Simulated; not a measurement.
# Liquid 96GeO2-4CaO (mol %) at 2500 K (71 atoms): cheaper and dearer calculations compared, part 4 of 4

One fixed geometry of liquid 96GeO2-4CaO (mol %) at 2500 K (71 atoms) is solved on a ladder of settings. A setting counts as converged where the r.m.s. difference of forces stays under 1 % of the r.m.s. force.

Kohn-Sham DFT, PBE, PAW (set soft_2), plane waves.

The cell: 23 Ge, 1 Ca and 47 O. The starting topology of bonds comes from the classical model. The Brillouin zone is sampled at Γ only, in a cell whose shortest periodic width is 10 Å.

So far. Step 9 (Charge +1 (spin polarised)): Forces differ from the reference by 247 meV/Å r.m.s., 9.0 % of their size. The charged cell sits on a uniform background, and 2 levels, counted over both spins, are partly filled, with a moment of 0.99 μB; smearing, self-interaction or a start without moments can each leave the charge so. Step 10 (Functional PBEsol): Forces differ from the reference by 122 meV/Å r.m.s., 4.5 % of their size; the pressure by -3.6 GPa and the gap by -0.034 eV.

## 12. What the reference run shows

The comparisons rest on this run, so its electronic structure is set out here.

Neighbours are counted within 2.27 Å (O-Ge), 3.22 Å (O-Ca).

Length of the force by element and coordination:

```csv
element,coordination,atoms,mean length of the force (eV/Å),spread,least,most
Ca,all,1,0.782,0,0.782,0.782
Ge,all,23,5.31,2.06,2.92,8.96
Ge,3,1,6.41,0,6.41,6.41
Ge,4,18,5.27,2.10,2.97,8.96
Ge,5,4,5.23,2.03,2.92,8.38
O,all,47,3.62,2.21,0.533,10.6
O,2,40,3.38,2.07,0.533,10.6
O,3,7,4.98,2.51,1.15,7.75
```

Löwdin charges by element and coordination (they lack the spilled electrons, 0.047 e an atom on average):

```csv
element,coordination,atoms,mean charge (e),spread,least,most
Ca,all,1,1.81,0,1.81,1.81
Ge,all,23,1.58,0.0511,1.49,1.70
Ge,3,1,1.62,0,1.62,1.62
Ge,4,18,1.59,0.0455,1.52,1.70
Ge,5,4,1.52,0.0305,1.49,1.56
O,all,47,-0.742,0.0334,-0.812,-0.679
O,2,40,-0.737,0.0282,-0.812,-0.685
O,3,7,-0.773,0.0428,-0.808,-0.679
```

Bader charges by element and coordination:

```csv
element,coordination,atoms,mean Bader charge (e),spread,least,most
Ca,all,1,1.67,0,1.67,1.67
Ge,all,23,2.42,0.0744,2.27,2.56
Ge,3,1,2.40,0,2.40,2.40
Ge,4,18,2.43,0.0734,2.28,2.56
Ge,5,4,2.38,0.0762,2.27,2.48
O,all,47,-1.22,0.0445,-1.30,-1.13
O,2,40,-1.22,0.044,-1.30,-1.13
O,3,7,-1.23,0.0445,-1.29,-1.16
```

States in the cell by windows of 1 eV, zero at the Fermi level; the larger projections on atomic orbitals stand beside the total:

```csv
from (eV),to (eV),total,O p,Ge p,Ge s
-10,-9,9.0,5.3,0.6,2.4
-9,-8,14.0,8.8,1.5,2.7
-8,-7,11.9,7.9,1.8,1.5
-7,-6,18.8,13.8,3.9,0.6
-6,-5,27.2,20.3,5.1,0.6
-5,-4,34.1,27.9,3.9,0.4
-4,-3,39.9,35.4,2.4,0.3
-3,-2,54.3,50.8,1.6,0.3
-2,-1,48.0,45.8,1.0,0.2
-1,0,12.6,12.2,0.2,0.0
0,1,2.2,0.7,0.1,1.0
1,2,5.3,1.8,0.6,2.2
2,3,10.3,3.0,1.9,3.9
3,4,11.6,2.2,2.5,2.7
4,5,18.8,3.4,5.3,3.5
```

Between -26 and -10 eV lie 323 more states.

The levels nearest the highest filled one (over half full), pooled over k-points and spins:

```csv
level less the highest filled one (eV),occupation
-0.783,2
-0.759,2
-0.720,2
-0.580,2
-0.258,2
0,2.00
0.379,0.001
1.28,0
1.84,0
2.13,0
2.47,0
2.60,0
```

Valence density in the ab plane at fractional z = 0.696, with atoms of Ge and Ca and O within 0.2 Å of it. It is the smooth field of the valence electrons, not physical close to the nuclei.

Ten steps, logarithmic in the rise over the least value, from '_' (0 e/Å³) to '@' (30 e/Å³), each cell a mean:
```
________________....::==%%%%==..__________________________
________________..::::==##%%==::..________________________
......__________..::::::------==--::____________________..
::::::..__________........--++****--..________________....
----::..________________..::++**++--..__________________..
::::::..__________________..--==--::..__________________..
..::::..____________________..::----::..__..::::::..____..
::==++--..____________________..----::....::==++++::..__..
==****++::________________....::::::......--++**++--......
--++++==::______________..::----::..______::--====::......
::::::::________________..--++==--..________..............
__________________......::--==--::____________....::::....
________________..::::--==--::....____________..--====::..
__..::::..______..::--**##++::......__________::++**++--..
..--++++==::______..::++**==::::----::..______..--++==::..
..==****++--..____....::::::::==++**==..________..::....__
..==++**++::______....____....==++**==::__________________
__..----::..________________..::====--::__________________
______________________________..::==**==..________________
____________________________....--%%@@##--..______________
__________________________..::::--**%%++::....____________
________________________..::==--::::::::........__________
________________________..------::....__........__________
____________________..::--==--::..________________________
```
Columns run along a (10.4 Å), rows up along b (10.4 Å). Atoms in or near the plane, at fractional coordinates: Ge at (0.63, 0.17), Ca at (0.10, 0.34), O at (0.58, 0.32), O at (0.53, 0.82), O at (0.80, 0.64), O at (0.07, 0.63).

ELF in the ab plane at fractional z = 0.696, with atoms of Ge and Ca and O within 0.2 Å of it. It is the smooth field of the valence electrons, not physical close to the nuclei.

Values, 13 rows by 16 columns, each cell a mean:
```
0.11 0.10 0.02 0.15 0.53 0.51 0.16 0.05 0.23 0.14 0.02 0.02 0.04 0.03 0.03 0.05
0.34 0.26 0.08 0.09 0.55 0.58 0.24 0.41 0.68 0.73 0.32 0.02 0.00 0.01 0.05 0.20
0.26 0.23 0.12 0.02 0.12 0.17 0.11 0.68 0.63 0.70 0.33 0.06 0.11 0.08 0.06 0.21
0.42 0.50 0.28 0.04 0.00 0.01 0.03 0.24 0.38 0.26 0.22 0.36 0.72 0.71 0.22 0.16
0.69 0.65 0.74 0.19 0.00 0.01 0.12 0.37 0.40 0.25 0.24 0.57 0.73 0.72 0.41 0.30
0.64 0.75 0.59 0.08 0.10 0.12 0.21 0.76 0.80 0.55 0.12 0.27 0.54 0.44 0.21 0.25
0.12 0.14 0.07 0.07 0.44 0.46 0.21 0.44 0.61 0.31 0.03 0.03 0.19 0.50 0.63 0.36
0.19 0.61 0.54 0.09 0.21 0.30 0.11 0.14 0.28 0.45 0.40 0.05 0.47 0.82 0.75 0.55
0.56 0.82 0.83 0.24 0.17 0.22 0.20 0.29 0.73 0.67 0.77 0.19 0.16 0.62 0.67 0.23
0.31 0.70 0.57 0.09 0.38 0.36 0.10 0.14 0.54 0.62 0.47 0.19 0.03 0.04 0.08 0.02
0.01 0.04 0.02 0.02 0.10 0.06 0.07 0.25 0.27 0.13 0.06 0.21 0.13 0.07 0.02 0.00
0.00 0.00 0.00 0.00 0.00 0.02 0.30 0.73 0.71 0.31 0.16 0.17 0.26 0.25 0.06 0.01
0.01 0.01 0.00 0.04 0.13 0.15 0.21 0.44 0.58 0.25 0.07 0.09 0.23 0.16 0.03 0.01
```
Columns run along a (10.4 Å), rows up along b (10.4 Å). Atoms in or near the plane, at fractional coordinates: Ge at (0.63, 0.17), Ca at (0.10, 0.34), O at (0.58, 0.32), O at (0.53, 0.82), O at (0.80, 0.64), O at (0.07, 0.63).

Mean Löwdin charges: Ca +1.81, Ge +1.58, O -0.74 e (they miss 0.54 % of the electrons, so they add up to more than the cell's charge). Mean Bader charges: Ca +1.67, Ge +2.42, O -1.22 e. Just under the Fermi level the largest share is O p (97 % of the projected weight), just over it Ge s (46 % of the projected weight).

## 13. Local order

Bonds and neighbours are counted at the geometry of the runs.

Density 3.67 g/cm³, 15.69 Å³ an atom.

Pair distribution functions g(r), in bins of 0.2 Å:

```csv
r (Å),total,O-O,O-Ge,O-Ca,Ge-Ge,Ge-Ca,Ca-Ca
1.50,0.29,0.00,0.67,0.00,0.00,0.00,0.00
1.70,3.35,0.00,7.81,0.00,0.00,0.00,0.00
1.90,1.27,0.00,2.96,0.00,0.00,0.00,0.00
2.10,0.37,0.00,0.86,0.00,0.00,0.00,0.00
2.30,0.20,0.22,0.16,1.67,0.00,0.00,0.00
2.50,0.70,1.33,0.14,3.03,0.00,0.00,0.00
2.70,1.20,2.58,0.11,1.27,0.00,0.00,0.00
2.90,1.01,1.98,0.10,1.14,0.77,0.00,0.00
3.10,0.92,1.39,0.17,1.03,1.89,2.10,0.00
3.30,0.93,0.99,0.56,0.00,2.31,1.69,0.00
3.50,0.86,0.72,0.60,1.56,2.20,3.20,0.00
3.70,0.73,0.61,0.86,0.00,0.75,1.35,0.00
3.90,0.72,0.40,1.14,0.59,0.33,1.22,0.00
4.10,1.12,0.91,1.59,1.11,0.10,1.16,0.00
4.30,1.16,0.76,1.75,0.52,0.63,0.00,0.00
4.50,1.24,0.81,1.70,2.33,1.08,0.00,0.00
4.70,1.02,0.93,1.19,0.42,0.84,0.88,0.00
4.90,0.95,1.04,0.82,1.54,1.04,0.80,0.00
5.10,1.04,1.25,0.72,2.19,1.36,0.73,0.00
```

Bonds by pair of elements; cutoffs follow the first minimum of g(r), held within bounds set by covalent radii, and pairs that aren't listed don't count as bonded:

```csv
pair A-B,cutoff (Å),bonds,mean length (Å),spread (Å),shortest (Å),B about A,A about B
O-Ge,2.27,95,1.79,0.147,1.52,2.02,4.13
O-Ca,3.22,6,2.67,0.231,2.40,0.128,6
```

How many atoms have how many bonded neighbours:

```csv
element,mean,2,3,4,5,6
Ca,6,0,0,0,0,1
Ge,4.13,0,1,18,4,0
O,2.15,40,7,0,0,0
```

Oxygen atoms by the number of network formers (Si, P, Ge, B, Al, As, Ga) bound to them:

```csv
network formers bound to O,O atoms,per cent
0,0,0
1,0,0
2,46,97.9
3,1,2.1
```

Network units: each former by its oxygen neighbours and how many of them bridge to another former:

```csv
former,O neighbours,bridging O,atoms
Ge,3,3,1
Ge,4,4,18
Ge,5,5,4
```

Rings of the network by King's shortest-path rule, up to 12 atoms, one path for each pair of neighbours; H, halogens, alkali and alkaline-earth atoms are left out, and the last column divides by all other atoms, bonded or not:

```csv
ring size (atoms),rings,per network atom
4,1,0.014
6,2,0.029
8,2,0.029
10,17,0.243
12,15,0.214
```

With the cutoffs above, all Ca atoms have 6, 78 % of Ge atoms have 4 and 85 % of O atoms have 2 bonded neighbours. 98 % of the oxygens bridge two formers (Ge) and 0 % are non-bridging; 2 % join three. The commonest Ge unit has 4 oxygens, 4 of them shared with other formers (18 of 23 atoms). Rings of 10 atoms are the most common (46 % of those counted); sizes run from 4 to 12, where the search stops.

A closer look about Ge21, which has 5 bonded neighbours where the commonest count for Ge is 4: 10 atoms, nearest first, numbered in the order of the input, with positions taken from that point.

```csv
atom,x,y,z,distance (Å),bonds,Löwdin charge (e),Fx,Fy,Fz (eV/Å)
Ge21,0.00,0.00,0.00,0.00,5,1.54,-2.06,-0.90,3.49
O62,-0.02,1.13,-1.31,1.73,2,-0.69,-1.51,2.27,-3.53
O57,0.71,-1.14,-1.19,1.79,3,-0.81,1.33,-0.99,-0.57
O66,1.26,0.30,1.24,1.79,2,-0.76,1.57,-1.03,-3.60
O56,-1.03,-1.12,1.26,1.98,2,-0.69,0.65,-0.13,0.26
O43,-1.25,1.46,0.73,2.05,2,-0.79,-0.92,-2.74,-2.75
Ge20,1.36,0.20,-2.62,2.95,5,1.50,-2.35,3.05,7.45
Ge11,1.17,0.57,2.85,3.14,4,1.63,3.76,2.01,1.54
O70,2.70,0.95,-1.48,3.22,3,-0.75,-0.71,0.62,0.66
Ge18,-1.06,2.41,2.06,3.34,4,1.63,-1.02,2.98,-1.16
```

The column of bonds counts only the pairs O-Ge within 2.27 Å, O-Ca within 3.22 Å; other neighbours, such as metal atoms beside each other in a compound, aren't counted, and periodic images can show an atom twice.

## 14. What came out

| Quantity | Value |
| --- | --- |
| free energy per atom | -1792.0871 eV/atom |
| pressure | 6.61 GPa |
| r.m.s. force component | 2.735 eV/Å |
| gap (highest filled to lowest empty level) | 0.3785 eV |
| wall time of the 9 DFT runs | 4.7 min |

**Reading.** No finished run tests a higher cutoff or a denser k-mesh on its own, so convergence there is open. Of the numerical variants, cutoff 300 eV (3.1 %) lies over 1 %. Dispersion D4 (1.2 %) is in doubt, since the dispersion model switches parameters near this geometry. Among the changes of functional, dispersion, potentials or spin set against this reference that can be judged, functional r2SCAN (500 eV) moves the forces most, by 204 meV/Å r.m.s. (7.4 %). Left aside here: spin polarised (0.015 meV/Å) and dispersion D4 (31 meV/Å).

In the run with charge +1 (spin polarised): the cell holds a total moment of 0.990 μB. In the reference run: the highest filled and lowest empty levels differ by 0.379 eV (at Γ alone); a semilocal functional tends to put such gaps too low. In a disordered cell it changes from sample to sample and from frame to frame. With the cutoffs above, all Ca atoms have 6, 78 % of Ge atoms have 4 and 85 % of O atoms have 2 bonded neighbours. 98 % of the oxygens bridge two formers (Ge) and 0 % are non-bridging; 2 % join three.

What to keep in mind: In the spin-polarised runs the search for a state of lower energy was switched off. The force components of 2.7 eV/Å r.m.s. come partly from thermal motion and partly from the difference between the classical potential and DFT. The stress is far from hydrostatic: its diagonal is 3.9, 8.1, 7.8 GPa, compression counted positive. The pressure of 6.6 GPa is that of one thermal frame, in which the classical model's bond lengths enter as well as the volume, without the kinetic term. Charged cells carry a uniform neutralising background, with no correction for images.

Measured cost of this study's runs, whether or not they are used above (CaGe23O47, 71 atoms, k-mesh 1×1×1), all on 4 threads of Intel Xeon 6975P-C (Granite Rapids), shared host:

| run | level | charge | cutoff | wall time |
| --- | --- | --- | --- | --- |
| SCF and DOS | PBE | 0 | 420 eV | 2.6 min |
| SCF and DOS | PBE | 0 | 930 eV | 34 s |
| SCF and DOS | PBE, spin-polarised | 0 | 420 eV | 16 s |
| SCF and DOS | r2SCAN | 0 | 500 eV | 20 s |
| SCF and DOS | PBE+D4 | 0 | 420 eV | 8.5 s |
| SCF and DOS | RPBE | 0 | 420 eV | 8 s |
| SCF and DOS (altered settings) | PBE | 0 | 300 eV | 5.2 s |
| SCF and DOS | PBE, spin-polarised | +1 | 420 eV | 27 s |
| SCF and DOS | PBEsol | 0 | 420 eV | 7.8 s |

[Logs are printed without paths, hosts, clocks, repeated set-up lines and the standing remarks that a program may print on its own settings, such as how far it seeks lower states.]

[Hosts, paths, dates, database ids (printed as entryN), source tags and the programs' standing remarks are cut or masked in the printed files.]
